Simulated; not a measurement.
# Puckered GeS bilayer (AA) in a perpendicular field

Wanted: the out-of-plane response of the puckered GeS bilayer (AA). A positive field points along +c.

Calculated with an electronic-structure code; plane-wave DFT, PBE-D3(BJ), built-in PAW, in the first sound run; inputs show where later runs differ.

## 1. The starting structure

The cell holds 8 atoms: 4 Ge and 4 S. Its edges and angles: a = 4.470 Å, b = 3.670 Å, c = 46.780 Å, α = 90.0°, β = 90.0°, γ = 90.0°. Regions: layer 1: puckered GeS, 4 atoms (2 Ge and 2 S); layer 2: puckered GeS, 4 atoms (2 Ge and 2 S). Vacuum lies along c.

## 2. Relaxation

The starting cell is a guess, so the in-plane lattice and the atoms are relaxed first, with the slab cut off from its images along the normal.

The input, input.yaml:

```yaml
crystal:
  lattice:
    - [4.47, 0.0, 0.0]
    - [0.0, 3.67, 0.0]
    - [0.0, 0.0, 46.7799999985]
  atoms:
    - { symbol: Ge, position: [0.06, 0.0, 0.4157759727] }
    - { symbol: S, position: [0.44, 0.5, 0.4179136383] }
    - { symbol: S, position: [0.94, 0.0, 0.4657973493] }
    - { symbol: Ge, position: [0.56, 0.5, 0.467935015] }
    - { symbol: Ge, position: [0.06, 0.0, 0.532064985] }
    - { symbol: S, position: [0.44, 0.5, 0.5342026507] }
    - { symbol: S, position: [0.94, 0.0, 0.5820863617] }
    - { symbol: Ge, position: [0.56, 0.5, 0.5842240273] }
  periodic: [true, true, false]
kpoints:
  mp_grid: { grid: [8, 8, 1] }
hamiltonian:
  xc: pbe
  dispersion: d3bj
scf:
  occupations: { method: fermi_dirac, width: 0.05 }
  convergence: { dr2_threshold: 1.0e-09 }
relax:
  f_tol: 0.004
  max_steps: 90
  cell: {}
output:
  write_potential: true
  write_density: true
  volumetric_format: npy
```

Command:

```
$ dft run input.yaml --threads 4 --pin off --max-ram 6144MiB --backend cpu --events-out ev --progress --plain --runs-dir out
```

Numbers of over 12 decimals in the logs are rounded to 6 here.

Output:

```text
Warning: relax.cell: scf.convergence.dr2_threshold = 1e-9 eV is looser than the 2.50238978395e-10 eV advised for a relaxation that steers and ends on the stress (1e-10 eV for each atom of the cell: 8, times the square of relax.cell.stress_2d_tol = 0.05 N/m over 17.9 Å (the atoms' height at the walk's start and 5 Å past either face), 2.796e-2 GPa, over a crystal's default 0.05). What an SCF threshold leaves in a stress goes as its square root, and in the free energy as the threshold itself, and one threshold admits the most on a small cell: [figures from the program's tests cut] Set scf.convergence.dr2_threshold to 2.50238978395e-10 eV or tighter. [rest of the remark cut]
Engine: dft, x86_64-unknown-linux-gnu
Pseudopotentials: kind: paw
Pseudopotential: Ge, paw, valence charge 14, recommended cutoff 420 eV (normal), Ge.paw
Pseudopotential: S, paw, valence charge 6, recommended cutoff 420 eV (normal), S.paw
Functional definition: PBE
  parameter kappa = 0.804
  parameter beta = 0.066725
  exchange = pbe_x(kappa = kappa, mu = beta*pi^2/3)
  correlation = pbe_c(beta = beta)
Crystal: 8 atoms, lattice volume = 767.421 Å³
Basis set: ecut = 420 eV, 15055 PW (Γ), exchange–correlation on 60×50×640 points (8 copies of the dense FFT grid, shifted against one another)
Bands: 48, of which v1, the nominal top of the filled ones, is band 40 counted from 1 (39 counted from 0)
Symmetry: 4 space group operations
Space group: Pmn21 (ITA 31), of the structure as read, at distance tolerance 9.2e-5 Å
k-points: 25 of 64 (time reversal used)
Non-local potential: Ge, projectors of the file, l = 0: 2, l = 1: 2, l = 2: 3, l = 3: 1
Non-local potential: S, projectors of the file, l = 0: 2, l = 1: 2, l = 2: 2
PAW form: soft (Blöchl's): semilocal exchange-correlation on the pseudo side does not see the compensation charge
PAW one-centre angular grid: Ge, 590 points (default); XC on 64 Gauss nodes
PAW one-centre angular grid: S, 110 points (default); XC on 64 Gauss nodes
Initial density: superposition of atomic densities (neutral atoms: chi_scale 0, normalization atom), corrected by the library's trained network
Initial wavefunctions: pseudopotential atomic-orbital guess
Functional: x = pbe(κ = 0.804, μ = 0.219515), c = pbe(β = 0.066725)
SCF iter   1: F=—  HF=-20792.069563 eV  |F-HF|=—  |Δ(HF+E_count)|=         —  Δρ=1.10e-3  dr2=2.46e-2  ethr=1.77e-3  ⟨swp⟩=9.0  Hψ=5511  notcnv=0
preconditioner: auto → Resta (q_TF=auto, 1.872 Å⁻¹)  ε∞=2.0  [insulator: Δε(μ)=1.176 eV  Ē_g=8.645 eV  σ=0.050 eV  W_gap=1.00  n_scr=86 (ndim 8)  ℏωp=8.5 eV  f_vac=0.746  D(μ)=0.00/eV (n_scr^D=0)  ε∞_Penn≈2.0  vacuum switching on, ρ_ref=5.4e-3 e/Å³]
SCF iter   2: F=—  HF=-20792.066627 eV  |F-HF|=—  |Δ(HF+E_count)|=   2.94e-3  Δρ=6.95e-4  dr2=2.09e-2  ethr=3.08e-5  ⟨swp⟩=4.0  Hψ=3410  notcnv=0  defer=50
SCF iter   3: F=—  HF=-20792.064494 eV  |F-HF|=—  |Δ(HF+E_count)|=   2.13e-3  Δρ=3.97e-4  dr2=2.02e-3  ethr=2.61e-5  ⟨swp⟩=2.1  Hψ=1505  notcnv=0  defer=50
SCF iter   4: F=—  HF=-20792.064910 eV  |F-HF|=—  |Δ(HF+E_count)|=   4.17e-4  Δρ=1.39e-4  dr2=1.88e-4  ethr=2.53e-6  ⟨swp⟩=3.6  Hψ=2188  notcnv=0  defer=50
SCF iter   5: F=—  HF=-20792.064980 eV  |F-HF|=—  |Δ(HF+E_count)|=   6.94e-5  Δρ=4.12e-5  dr2=1.74e-5  ethr=2.34e-7  ⟨swp⟩=3.4  Hψ=2615  notcnv=0  defer=50
SCF iter   6: F=—  HF=-20792.065121 eV  |F-HF|=—  |Δ(HF+E_count)|=   1.42e-4  Δρ=1.24e-5  dr2=1.23e-6  ethr=2.18e-8  ⟨swp⟩=2.1  Hψ=1676  notcnv=0  defer=50
SCF iter   7: F=—  HF=-20792.065027 eV  |F-HF|=—  |Δ(HF+E_count)|=   9.47e-5  Δρ=4.30e-6  dr2=1.29e-7  ethr=1.54e-9  ⟨swp⟩=3.0  Hψ=2517  notcnv=0  defer=50
SCF iter   8: F=—  HF=-20792.065027 eV  |F-HF|=—  |Δ(HF+E_count)|=   2.24e-7  Δρ=1.11e-6  dr2=1.24e-8  ethr=1.61e-10  ⟨swp⟩=2.9  Hψ=2383  notcnv=0  defer=50
SCF iter   9: F=-20792.065027 eV  HF=-20792.065027 eV  |F-HF|=7.35e-9  |Δ(HF+E_count)|=   1.81e-8  Δρ=3.06e-7  dr2=9.14e-10  ethr=1.25e-12  ⟨swp⟩=8.5  Hψ=9270  notcnv=0
SCF 1 converged in 9 iterations: F = -20792.065027 eV  dr2 = 9.14e-10
  greatest PAW one-centre occupation: 0.998 electrons in one spin orbital (limit 2), on the Ge atom at site 3 (counted from 0), in its partial waves of l = 2
relax step   1: F+E_penalty+E_count = -20792.06502678 eV  Δ(F+E_penalty+E_count) = +0.000e0 eV  max|allowed force component| = 2.300e-1 eV/Å  Δτ_max = 0.0000 Å  P = -1.975 N/m  Ω = 767.421 Å³  fix = [c, alpha, beta]  reactions: c +0.000 N/m  (9 SCF iters, accepted)
Crystal: 8 atoms, lattice volume = 751.338 Å³
Basis set: ecut = 420 eV, 14739 PW (Γ), exchange–correlation on 60×50×640 points (8 copies of the dense FFT grid, shifted against one another)
Initial density: handed on by an earlier stage of this run
Initial wavefunctions: those handed on with the density
iter 1 solved again at ethr=1.75e-4 eV; its pass at ethr=3.10e-3 eV (dr2=1.40e-1 eV) is discarded
SCF iter   1: F=—  HF=-20792.166108 eV  |F-HF|=—  |Δ(HF+E_count)|=         —  Δρ=5.22e-3  dr2=1.42e-1  ethr=1.75e-4  ⟨swp⟩=2.5  Hψ=7433  notcnv=0
preconditioner: auto → Resta (q_TF=auto, 1.878 Å⁻¹)  ε∞=2.0  [insulator: Δε(μ)=1.343 eV  Ē_g=8.676 eV  σ=0.050 eV  W_gap=1.00  n_scr=86 (ndim 8)  ℏωp=8.6 eV  f_vac=0.737  D(μ)=0.00/eV (n_scr^D=0)  ε∞_Penn≈2.0  vacuum switching on, ρ_ref=5.5e-3 e/Å³]
SCF iter   2: F=—  HF=-20792.153753 eV  |F-HF|=—  |Δ(HF+E_count)|=   1.24e-2  Δρ=2.67e-3  dr2=3.70e-2  ethr=1.75e-4  ⟨swp⟩=2.8  Hψ=1791  notcnv=0  defer=2
SCF iter   3: F=—  HF=-20792.163118 eV  |F-HF|=—  |Δ(HF+E_count)|=   9.36e-3  Δρ=1.30e-3  dr2=7.53e-2  ethr=4.62e-5  ⟨swp⟩=4.1  Hψ=2409  notcnv=0
SCF iter   4: F=—  HF=-20792.155012 eV  |F-HF|=—  |Δ(HF+E_count)|=   8.11e-3  Δρ=3.05e-4  dr2=1.82e-3  ethr=4.62e-5  ⟨swp⟩=3.0  Hψ=1718  notcnv=0  defer=8
SCF iter   5: F=—  HF=-20792.154903 eV  |F-HF|=—  |Δ(HF+E_count)|=   1.09e-4  Δρ=1.06e-4  dr2=7.35e-5  ethr=2.28e-6  ⟨swp⟩=2.8  Hψ=1870  notcnv=0  defer=8
SCF iter   6: F=—  HF=-20792.154937 eV  |F-HF|=—  |Δ(HF+E_count)|=   3.38e-5  Δρ=3.15e-5  dr2=8.47e-6  ethr=9.18e-8  ⟨swp⟩=3.4  Hψ=2614  notcnv=0  defer=8
SCF iter   7: F=—  HF=-20792.154941 eV  |F-HF|=—  |Δ(HF+E_count)|=   4.08e-6  Δρ=7.68e-6  dr2=5.34e-7  ethr=1.06e-8  ⟨swp⟩=3.6  Hψ=2611  notcnv=0  defer=8
SCF iter   8: F=—  HF=-20792.154845 eV  |F-HF|=—  |Δ(HF+E_count)|=   9.54e-5  Δρ=2.41e-6  dr2=4.84e-8  ethr=6.68e-10  ⟨swp⟩=3.0  Hψ=2502  notcnv=0  defer=8
SCF iter   9: F=—  HF=-20792.154846 eV  |F-HF|=—  |Δ(HF+E_count)|=   1.07e-7  Δρ=8.91e-7  dr2=9.35e-9  ethr=6.05e-11  ⟨swp⟩=2.8  Hψ=2285  notcnv=0  defer=8
[...]
relax step   7: F+E_penalty+E_count = -20792.18480884 eV  Δ(F+E_penalty+E_count) = -1.087e-3 eV  max|allowed force component| = 7.046e-3 eV/Å  Δτ_max = 0.0107 Å  P = +0.022 N/m  Ω = 736.316 Å³  energy of the carried Pulay correction = +8.125e-4 eV  fix = [c, alpha, beta]  reactions: c +0.000 N/m  (7 SCF iters, accepted)
relax step   8: F+E_penalty+E_count = -20792.18502656 eV  Δ(F+E_penalty+E_count) = -2.177e-4 eV  max|allowed force component| = 5.461e-3 eV/Å  Δτ_max = 0.0040 Å  P = +0.044 N/m  Ω = 735.775 Å³  energy of the carried Pulay correction = +8.269e-4 eV  fix = [c, alpha, beta]  reactions: c +0.000 N/m  (7 SCF iters, accepted)
relax step   9: F+E_penalty+E_count = -20792.18500489 eV  Δ(F+E_penalty+E_count) = +2.167e-5 eV  max|allowed force component| = 7.458e-3 eV/Å  Δτ_max = 0.0028 Å  P = -0.042 N/m  Ω = 735.965 Å³  energy of the carried Pulay correction = +8.218e-4 eV  fix = [c, alpha, beta]  (7 SCF iters, rejected (line search))
relax step  10: F+E_penalty+E_count = -20792.18503550 eV  Δ(F+E_penalty+E_count) = -8.940e-6 eV  max|allowed force component| = 4.357e-4 eV/Å  Δτ_max = 0.0011 Å  P = -0.006 N/m  Ω = 735.974 Å³  energy of the carried Pulay correction = +8.216e-4 eV  fix = [c, alpha, beta]  reactions: c +0.000 N/m  (7 SCF iters, accepted)
Initial wavefunctions: pseudopotential atomic-orbital guess (no wavefunctions were taken with the density)
iter 1 solved again at ethr=2.11e-7 eV; its pass at ethr=3.10e-3 eV (dr2=1.68e-4 eV) is discarded
SCF iter   1: F=—  HF=-20792.177435 eV  |F-HF|=—  |Δ(HF+E_count)|=         —  Δρ=1.21e-4  dr2=2.61e-6  ethr=2.11e-7  ⟨swp⟩=5.5  Hψ=10259  notcnv=0
SCF iter   2: F=—  HF=-20792.181695 eV  |F-HF|=—  |Δ(HF+E_count)|=   4.26e-3  Δρ=6.08e-5  dr2=9.08e-7  ethr=3.26e-9  ⟨swp⟩=3.4  Hψ=2738  notcnv=0
SCF iter   3: F=—  HF=-20792.183952 eV  |F-HF|=—  |Δ(HF+E_count)|=   2.26e-3  Δρ=1.32e-5  dr2=1.27e-6  ethr=1.13e-9  ⟨swp⟩=3.3  Hψ=2124  notcnv=0
SCF iter   4: F=—  HF=-20792.184112 eV  |F-HF|=—  |Δ(HF+E_count)|=   1.61e-4  Δρ=6.09e-6  dr2=1.46e-7  ethr=1.13e-9  ⟨swp⟩=2.5  Hψ=1528  notcnv=0
SCF iter   5: F=—  HF=-20792.184191 eV  |F-HF|=—  |Δ(HF+E_count)|=   7.89e-5  Δρ=8.95e-7  dr2=1.68e-9  ethr=1.82e-10  ⟨swp⟩=2.8  Hψ=1673  notcnv=0
SCF iter   6: F=-20792.184196 eV  HF=-20792.184196 eV  |F-HF|=1.35e-7  |Δ(HF+E_count)|=   4.76e-6  Δρ=2.25e-7  dr2=2.63e-10  ethr=1.25e-12  ⟨swp⟩=16.6  Hψ=9488  notcnv=0
WARN: dispersion: an atom stands within reach of a switch of its C6 between two reference coordination numbers of its element: through that C6 alone, e_disp changes by 0.025 eV or more while the distances to its neighbours run over a stretch of 0.05 Å that contains this geometry (sites counted from 0 in the run's list of atoms or, in a supercell that it derives, in that cell's: here a list of 8) — site 3 (Ge): coordination number 3.249 (about 3.05 to 3.45 with every neighbour 0.05 Å farther or nearer), switch near 3.408 between the references 2.919 (weight 0.78) and 3.897 (weight 0.22), e_disp changing by some 0.03 eV; [rest of the remark cut]
SCF 11 converged in 6 iterations: F = -20792.184196 eV  dr2 = 2.63e-10
relax step  11: F+E_penalty+E_count = -20792.18419614 eV  Δ(F+E_penalty+E_count) = +8.394e-4 eV  max|allowed force component| = 5.121e-4 eV/Å  Δτ_max = 0.0000 Å  P = -0.005 N/m  Ω = 735.974 Å³  fix = [c, alpha, beta]  reactions: c +0.000 N/m  stress off target by 6.00e-3 N/m on what of the cell is left free  SCF on the basis re-selected at this cell (its energy is not comparable with the rows above)  (6 SCF iters)
basis re-selected at this cell: Δ(F+E_penalty+E_count) = +8.394e-4 eV, ΔP = +0.001 N/m vs the last step (what re-selecting the basis moved, of the pressure what is left beyond the Pulay correction that the steps carried, after the strain that the cell walked since its last selection, with what the two solves' SCF thresholds leave and, on support functions, any second-order correction that the steps lacked; it is no m [...]
WARN: The input density's exchange-correlation potential varies sharply where the density is thin. Do not read a vacuum level from v_tot or v_xc, or from such a field of the output density. On a cell that repeats whose density bears no net charge and no dipole along the vacuum's axis use v_es (v_loc + v_h of the components); under efield.dipole_correction with no amplitude use v_es + v_field, which holds any external [...]
dispersion: the relaxed geometry stands within reach of a switch of an atom's C6, across which e_disp changes (each atom's share, over what another start of this relaxation can change, by strains that relax.cell.fix and crystal.periodic leave, which move a neighbour at the mean distance by 0.05 Å at the most, and each atom moved with its periodic images by 0.025 Å at the most, and none along a coordinate that relax.c [...]
SCF converged after 6 iterations
Free energy (F): -20792.184196 eV
Harris-Foulkes:  -20792.184196 eV  (|F-HF|=1.35e-7)
Internal energy: -20792.184196 eV  (E = F + TS)
E sigma→0 (E₀):  -20792.184196 eV
Entropy (-TS):   -0.000000 eV (-0.000 meV/atom)
Fermi energy:    -4.141883 eV
--- Per-component energies (eV) ---
  E_band       = -1582.086035
  E_kinetic    = 861.664398
  E_local      = -308017.280197  (includes V_loc(G=0)·N_el)
  E_nonlocal   = 1770.288099
  E_hartree    = 152819.696863
  E_xc         = -688.032977
  E_vxc        = -603.396582  (∫ρ·V_xc dr)
  E_paw        = -10459.654091  (= ΣΔE_a)
  E_vpaw       = -1232.761832  (= ΣTr[D̂ρ^β])
  E_aug_tail   = 0.001196  (compensation charges beyond the density's cutoff)
  E_ewald      = 142923.247976
  E_disp       = -2.115463  (pairwise vdW)
  E_smearing   = -0.000000  (= −TS)
  E_closure    = 0.000000  (closes the sum)
  Σ components = -20792.184196   (vs F -20792.184196, Δ=0.00e0)
--- Forces (eV/Å), atoms counted from 1 ---
  atom   1  Ge     0.00016722     0.00000000     0.00008055
  atom   2  S     -0.00005007     0.00000000     0.00020936
  atom   3  S      0.00009797     0.00000000    -0.00018862
  atom   4  Ge    -0.00021776    -0.00000000     0.00051215
  atom   5  Ge    -0.00021776    -0.00000000    -0.00051215
  atom   6  S      0.00009797     0.00000000     0.00018862
  atom   7  S     -0.00005007     0.00000000    -0.00020936
  atom   8  Ge     0.00016722     0.00000000    -0.00008055
  max |Σ_I F_I| component: 5.28e-6 eV/Å
--- 2D stress c σ (N/m, compression-positive) ---
       -0.005997       0.000000       0.000000
        0.000000      -0.003311       0.000000
        0.000000       0.000000       0.000000
  P = ½ c Tr σ = -0.0047 N/m
--- Band table (eV; the first three rows and the last of 25) ---
  k-point 0: bands = [... 36 lower, -6.6112, -6.6051, -5.5086, -4.8557, -3.4540, -2.3419, -2.0674, -1.9318, ... 4 higher]
  k-point 1: bands = [... 36 lower, -6.3648, -6.2943, -5.5853, -4.8961, -3.3798, -2.2367, -1.6296, -1.4926, ... 4 higher]
  k-point 2: bands = [... 36 lower, -5.9969, -5.9741, -5.7539, -5.1166, -3.0981, -2.7317, -2.5474, -1.9522, ... 4 higher]
  k-point 24: bands = [... 36 lower, -6.8461, -6.8461, -6.0085, -6.0085, -1.5468, -1.5468, -1.4000, -1.4000, ... 4 higher]
  the weakly bound empty levels are not read free of the cell's end (no_gap_told)
--- Relaxed structure (10 steps of the walk, 9 accepted, 1 SCFs on fresh bases) ---
  F+E_penalty+E_count = -20792.18419614 eV   max|allowed force component| = 5.121e-4 eV/Å   (the final SCF, on the basis selected at the relaxed cell)
  cell:  # Å, volume = 735.9745 Å³
    - [4.245099, 0.0, 0.0]
    - [0.0, 3.706080, 0.0]
    - [0.0, 0.0, 46.7799999985]
  atoms:
    - { symbol: Ge, position: [0.057239, 0, 0.411817] }
    - { symbol: S, position: [0.443895, 0.5, 0.415069] }
    - { symbol: S, position: [0.945464, 0, 0.462761] }
    - { symbol: Ge, position: [0.553402, 0.5, 0.466164] }
    - { symbol: Ge, position: [0.053402, 0, 0.533836] }
    - { symbol: S, position: [0.445464, 0.5, 0.537239] }
    - { symbol: S, position: [0.943895, 0, 0.584931] }
    - { symbol: Ge, position: [0.557239, 0.5, 0.588183] }
```

The job ended after 2.8 min (4 threads of Intel Xeon Platinum 8488C (Sapphire Rapids), shared host; peak memory 1.5 GiB; 11 min of CPU time).

Relaxation path:

```
step  energy less that of the first step (eV)  largest force component (eV/Å)  volume (Å³)
   1                                   0.0000                          0.2300       767.42
   2                                  -0.0898                          0.1454       751.34
   3                                  -0.0955                          0.0936       723.78
   4                                  -0.1158                          0.0439       739.36
   5                                  -0.1171                          0.0205       738.08
   6                                  -0.1187                          0.0382       736.17
   7                                  -0.1198                          0.0070       736.32
   8                                  -0.1200                          0.0055       735.77
   9                                  -0.1200                          0.0075       735.97
  10                                  -0.1200                          0.0004       735.97
 11*                                  -0.1192                          0.0005       735.97
```

Relaxation steps marked * repeat the geometry before them on a plane-wave basis chosen anew for their cell, so energy and pressure can jump there. Relaxation step 9 was tried and not accepted.

The run keeps the 4 symmetry operations that it works with, so distortions that break them were not tested.

```csv
cell as run,before,after,change
a (Å),4.470,4.245,-5.0 %
b (Å),3.670,3.706,+1.0 %
```

The atoms that moved most (Å, along periodic axes as changes of fractional coordinates times the final cell, across vacuum about the mean position):

| atom | dx | dy | dz | length |
| --- | --- | --- | --- | --- |
| Ge8 | -0.012 | 0.000 | 0.185 | 0.186 |
| Ge1 | -0.012 | 0.000 | -0.185 | 0.186 |
| S3 | 0.023 | 0.000 | -0.142 | 0.144 |
| S6 | 0.023 | 0.000 | 0.142 | 0.144 |
| S7 | 0.017 | 0.000 | 0.133 | 0.134 |
| S2 | 0.017 | 0.000 | -0.133 | 0.134 |
| Ge4 | -0.028 | 0.000 | -0.083 | 0.087 |
| Ge5 | -0.028 | 0.000 | 0.083 | 0.087 |

The lattice constant a goes from 4.470 to 4.245 Å.

(Continued in part 2 of 3.)

[Logs are printed without paths, hosts, clocks, repeated set-up lines and the standing remarks that a program may print on its own settings, such as how far it seeks lower states.]

[Hosts, paths, dates, database ids (printed as entryN), source tags and the programs' standing remarks are cut or masked in the printed files.]

[Maps of the electrostatic potential energy from the program leave out the sawtooth potential of an applied field or a dipole correction, so their vacuum need not be flat; planar profiles and work functions include it.]
